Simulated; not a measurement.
# SnGe (model cell, started as wurtzite): phonon inputs changed

Which inputs matter for the phonons of SnGe (model cell, started as wurtzite), and which break the run?

Calculated with an electronic-structure code; DFT LDA, scalar-relativistic, plane waves, PAW.

Report form: the programs' logs are mostly left out.

The structure was built from a prototype and need not be the compound's stable phase.

## Step 1: Starting point

It takes space group P6_3mc (No. 186, hexagonal). The conventional cell has a = 4.268 Å, b = 4.268 Å, c = 7.027 Å, α = 90.00°, β = 90.00°, γ = 120.00°. Ge has 4 Sn at 2.62 to 2.63 Å nearest. Nearest to Sn lie 4 Ge at 2.62 to 2.63 Å. Farther neighbours are not listed.

As a file:

```cif
data_structure
_symmetry_space_group_name_H-M 'P6_3mc'
_symmetry_Int_Tables_number 186
_cell_length_a 4.2680
_cell_length_b 4.2680
_cell_length_c 7.0269
_cell_angle_alpha 90.000
_cell_angle_beta 90.000
_cell_angle_gamma 120.000
_cell_volume 110.85
loop_
_atom_site_label
_atom_site_type_symbol
_atom_site_symmetry_multiplicity
_atom_site_Wyckoff_symbol
_atom_site_fract_x
_atom_site_fract_y
_atom_site_fract_z
_atom_site_occupancy
Ge1 Ge 2 b 0.33333 0.66667 0.00027 1
Sn1 Sn 2 b 0.33333 0.66667 0.37473 1
```

## Step 2: Linear response at the zone centre

The cell comes from relaxations at this level that are not shown. The zone centre comes first: it holds the modes that light can see, as far as symmetry allows. No field response is asked, since the mesh shows no gap.

Input file input.yaml:

```yaml
crystal:
  lattice:
    - [4.2680191662, -2.9401e-06, 0.0]
    - [-2.1340070369, 3.6962144918, 0.0]
    - [0.0, 0.0, 7.0269472293]
  atoms:
    - { symbol: Ge, position: [0.3333333333, 0.6666666667, 0.0002705026] }
    - { symbol: Ge, position: [0.6666666667, 0.3333333333, 0.5002705026] }
    - { symbol: Sn, position: [0.3333333333, 0.6666666667, 0.3747294974] }
    - { symbol: Sn, position: [0.6666666667, 0.3333333333, 0.8747294974] }
kpoints:
  mp_grid: { grid: [12, 12, 6] }
hamiltonian:
  xc: lda
scf:
  occupations: { method: methfessel_paxton, width: 0.15 }
output:
  eigenvalues: true
phonons:
  method: dfpt
```

The run is started by

```sh
> dft run input.yaml --threads 4 --pin off --max-ram 7168MiB --backend cpu --events-out ev --progress --plain --runs-dir out
```

Wall time 1.9 min (4 threads of Arm Neoverse V2, shared host); peak memory 3 GiB; 7 min of CPU time.

Numbers from this step:

| Item | Value |
| --- | --- |
| volume per atom | 27.71 Å³ |
| gap on the k-mesh | 0 eV |
| sum-rule residual before enforcement | 6.26e-5 eV/Å² |
| point group | 6mm |
| highest optical mode at the zone centre (no LO-TO term) | 238.3 cm⁻¹ |
| lowest optical zone-centre mode | 36.97 cm⁻¹ |

Patterns of degenerate modes are one choice out of their space. Modes at Γ, with each element's share of the kinetic energy:

| mode | frequency (cm⁻¹) | symmetry | Ge % | Sn % |
| --- | --- | --- | --- | --- |
| 1 | 0.0 | acoustic | 38 | 62 |
| 2 | 0.0 | acoustic | 38 | 62 |
| 3 | 0.0 | acoustic | 38 | 62 |
| 4 | 37.0 | E2 | 37 | 63 |
| 5 | 37.0 | E2 | 37 | 63 |
| 6 | 158.2 | B1 | 9 | 91 |
| 7 | 207.7 | B1 | 91 | 9 |
| 8 | 227.0 | E2 | 62 | 38 |
| 9 | 227.0 | E2 | 62 | 38 |
| 10 | 237.2 | E1 | 62 | 38 |
| 11 | 237.2 | E1 | 62 | 38 |
| 12 | 238.3 | A1 | 62 | 38 |

Displacements in mode 5 (37.0 cm⁻¹), the largest set to 1:
```
Ge1  0.99 -0.16  0.00
Ge2 -0.99  0.16  0.00
Sn3 -1.00  0.16  0.00
Sn4  1.00 -0.16  0.00
```

Displacements in mode 12 (238.3 cm⁻¹), the largest set to 1:
```
Ge1  0.00  0.00  1.00
Ge2  0.00  0.00  1.00
Sn3  0.00  0.00 -0.61
Sn4  0.00  0.00 -0.61
```

Before it was imposed, the acoustic sum rule was missed by 6.3e-5 eV/Å². Small misses are needed for a sound result but don't prove that mesh and cutoff are converged. The lowest optical mode is real, 37.0 cm⁻¹.

## Step 3: Response at finite wavevector

The mesh has a single point along some directions, so zone-edge points there are not solved. Linear response on a 2×2×1 q mesh gives force constants as far as a supercell of that size would.

input.yaml: that of step 2 with these lines changed.

```diff
@@ -20 +20,9 @@
   method: dfpt
+  qmesh: [2, 2, 1]
+  temperatures: { t_max: 1000, t_step: 50 }
+  qpath:
+    path:
+      - [[0.0, 0.0, 0.0], [0.5, 0.0, 0.0], [0.33333333, 0.33333333, 0.0], [0.0, 0.0, 0.0], [0.0, 0.0, 0.5], [0.5, 0.0, 0.5], [0.33333333, 0.33333333, 0.5], [0.0, 0.0, 0.5]]
+      - [[0.5, 0.0, 0.5], [0.5, 0.0, 0.0]]
+      - [[0.33333333, 0.33333333, 0.5], [0.33333333, 0.33333333, 0.0]]
+    npoints: 10
```

The job ended after 4.9 min (4 threads; peak memory 3.7 GiB).

Numbers from this step:

* sum-rule residual before enforcement: 4.26e-5 eV/Å²
* lowest mode on the q mesh (acoustic modes at Γ apart): 36.97 cm⁻¹
* highest frequency at a solved wavevector (no LO-TO term at Γ): 238.3 cm⁻¹

Frequencies (cm⁻¹) solved at each irreducible wavevector; negative means imaginary. Frequencies by wavevector, by row:

| q in reciprocal lattice units | star | mode 1 | mode 2 | mode 3 | mode 4 | mode 10 | mode 11 | mode 12 |
| --- | --- | --- | --- | --- | --- | --- | --- | --- |
| 0 0 0 | 1 | 0 | 0 | 0 | 37 | 237.2 | 237.2 | 238.3 |
| 0 -0.5 0 | 3 | 39.9 | 47.2 | 69 | 72.3 | 226.2 | 231.4 | 233.4 |

Symmetry leaves 2 wavevectors to solve. The lowest mode among them, the acoustic zeros apart, lies at Γ and is real, 37.0 cm⁻¹.

## Step 4: Test: another q mesh

The change under test: another q mesh. The response couples k to k + q. Against the base run the input also has a cap on SCF iterations.

input.yaml: that of step 3 with these lines changed.

```diff
@@ -16,2 +16,3 @@
   occupations: { method: methfessel_paxton, width: 0.15 }
+  max_iter: 70
 output:
@@ -20,3 +21,3 @@
   method: dfpt
-  qmesh: [2, 2, 1]
+  qmesh: [5, 5, 5]
   temperatures: { t_max: 1000, t_step: 50 }
```

The job ended after 42 s (4 threads; peak memory 1.8 GiB).

The run ended with an error after its SCF cycle had converged; no result of it is taken.

The fault put into the input: a q mesh that the k mesh doesn't hold.

## Step 5: Test: a typed displacement of 0.002 Å

The change under test: a typed displacement of 0.002 Å. A short step drowns in force noise and a long one picks up anharmonic terms. Against the base run the input also has finite displacements, to which this key belongs, in place of linear response, in the unit cell.

input.yaml, the sections that differ from step 4:

```yaml
scf:
  occupations: { method: methfessel_paxton, width: 0.15 }
phonons:
  method: fd
  supercell: [1, 1, 1]
  amplitude: 0.002
# crystal, kpoints, hamiltonian, output: as in step 4
```

Elapsed: 65 s, on 4 threads; peak memory 0.96 GiB; 4.2 min of CPU time.

This step gave:

```
sum-rule residual before enforcement                    : 3.70e-4 eV/Å²
highest optical mode at the zone centre (no LO-TO term) : 238.2 cm⁻¹
```

Patterns of degenerate modes are one choice out of their space. Modes at Γ, with each element's share of the kinetic energy:

| mode | frequency (cm⁻¹) | symmetry | Ge % | Sn % |
| --- | --- | --- | --- | --- |
| 1 | 0.0 | acoustic | 38 | 62 |
| 2 | 0.0 | acoustic | 38 | 62 |
| 3 | 0.0 | acoustic | 38 | 62 |
| 4 | 37.0 | E2 | 37 | 63 |
| 5 | 37.0 | E2 | 37 | 63 |
| 6 | 158.2 | B1 | 9 | 91 |
| 7 | 207.7 | B1 | 91 | 9 |
| 8 | 227.0 | E2 | 63 | 37 |
| 9 | 227.0 | E2 | 63 | 37 |
| 10 | 237.2 | E1 | 62 | 38 |
| 11 | 237.2 | E1 | 62 | 38 |
| 12 | 238.2 | A1 | 62 | 38 |

With finite displacements and a typed displacement of 0.002 Å in place of linear response, the modes at Γ move by less than 0.1 cm⁻¹.

## Step 6: Test: a typed displacement of 0.03 Å

The change under test: a typed displacement of 0.03 Å. A short step drowns in force noise and a long one picks up anharmonic terms. Against the base run the input also has finite displacements, to which this key belongs, in place of linear response, in the unit cell.

input.yaml: that of step 5 with these lines changed.

```diff
@@ -21,2 +21,2 @@
   supercell: [1, 1, 1]
-  amplitude: 0.002
+  amplitude: 0.03
```

It took 83 s on 4 threads; peak memory 0.95 GiB.

This step gave:

* sum-rule residual before enforcement: 0.004453 eV/Å²
* highest optical mode at the zone centre (no LO-TO term): 237.8 cm⁻¹
* lowest optical zone-centre mode: 36.85 cm⁻¹

Patterns of degenerate modes are one choice out of their space. The modes at Γ (shares of kinetic energy by element, %):

| mode | frequency (cm⁻¹) | symmetry | Ge % | Sn % |
| --- | --- | --- | --- | --- |
| 1 | 0.0 | acoustic | 38 | 62 |
| 2 | 0.0 | acoustic | 38 | 62 |
| 3 | 0.0 | acoustic | 38 | 62 |
| 4 | 36.9 | E2 | 37 | 63 |
| 5 | 36.9 | E2 | 37 | 63 |
| 6 | 158.2 | B1 | 9 | 91 |
| 7 | 207.7 | B1 | 91 | 9 |
| 8 | 227.1 | E2 | 62 | 38 |
| 9 | 227.1 | E2 | 62 | 38 |
| 10 | 237.2 | E1 | 62 | 38 |
| 11 | 237.2 | E1 | 62 | 38 |
| 12 | 237.8 | A1 | 62 | 38 |

With finite displacements and a typed displacement of 0.03 Å in place of linear response, the modes at Γ move by up to 0.4 cm⁻¹.

## Step 7: What came out

| Quantity | Value |
| --- | --- |
| highest optical mode at the zone centre (no LO-TO term), base | 238 cm⁻¹ |
| lowest optical zone-centre mode, base | 37.0 cm⁻¹ |
| highest optical mode at the zone centre (no LO-TO term), a typed displacement of 0.002 Å | 238 cm⁻¹ |
| lowest optical zone-centre mode, a typed displacement of 0.002 Å | 37.0 cm⁻¹ |
| highest optical mode at the zone centre (no LO-TO term), a typed displacement of 0.03 Å | 238 cm⁻¹ |
| lowest optical zone-centre mode, a typed displacement of 0.03 Å | 36.9 cm⁻¹ |

With another q mesh the run ended with an error: a q mesh that the k mesh doesn't hold. With finite displacements and a typed displacement of 0.002 Å in place of linear response, the modes at Γ move by less than 0.1 cm⁻¹. With finite displacements and a typed displacement of 0.03 Å in place of linear response, the modes at Γ move by up to 0.4 cm⁻¹. The q mesh is too sparse to interpolate, so only the solved wavevectors are given. Where the functional closes the gap at Γ, the partly filled states at that one point of a Γ-centred mesh soften the zone-centre modes by up to a few per cent. With no gap, or one that is small against the smearing, the frequencies hang on the k mesh and the smearing, most of all near Kohn anomalies. Spin-orbit coupling is left out, which can matter for the heavy elements here. The starting cell was built on a prototype and not taken from a measurement, so the phase need not exist. These are harmonic frequencies at zero temperature: anharmonic shifts, linewidths and thermal expansion are left out.

[Logs are printed without paths, hosts, clocks, repeated set-up lines and the standing remarks that a program may print on its own settings, such as how far it seeks lower states.]

[Hosts, paths, dates, database ids (printed as entryN), source tags and the programs' standing remarks are cut or masked in the printed files.]
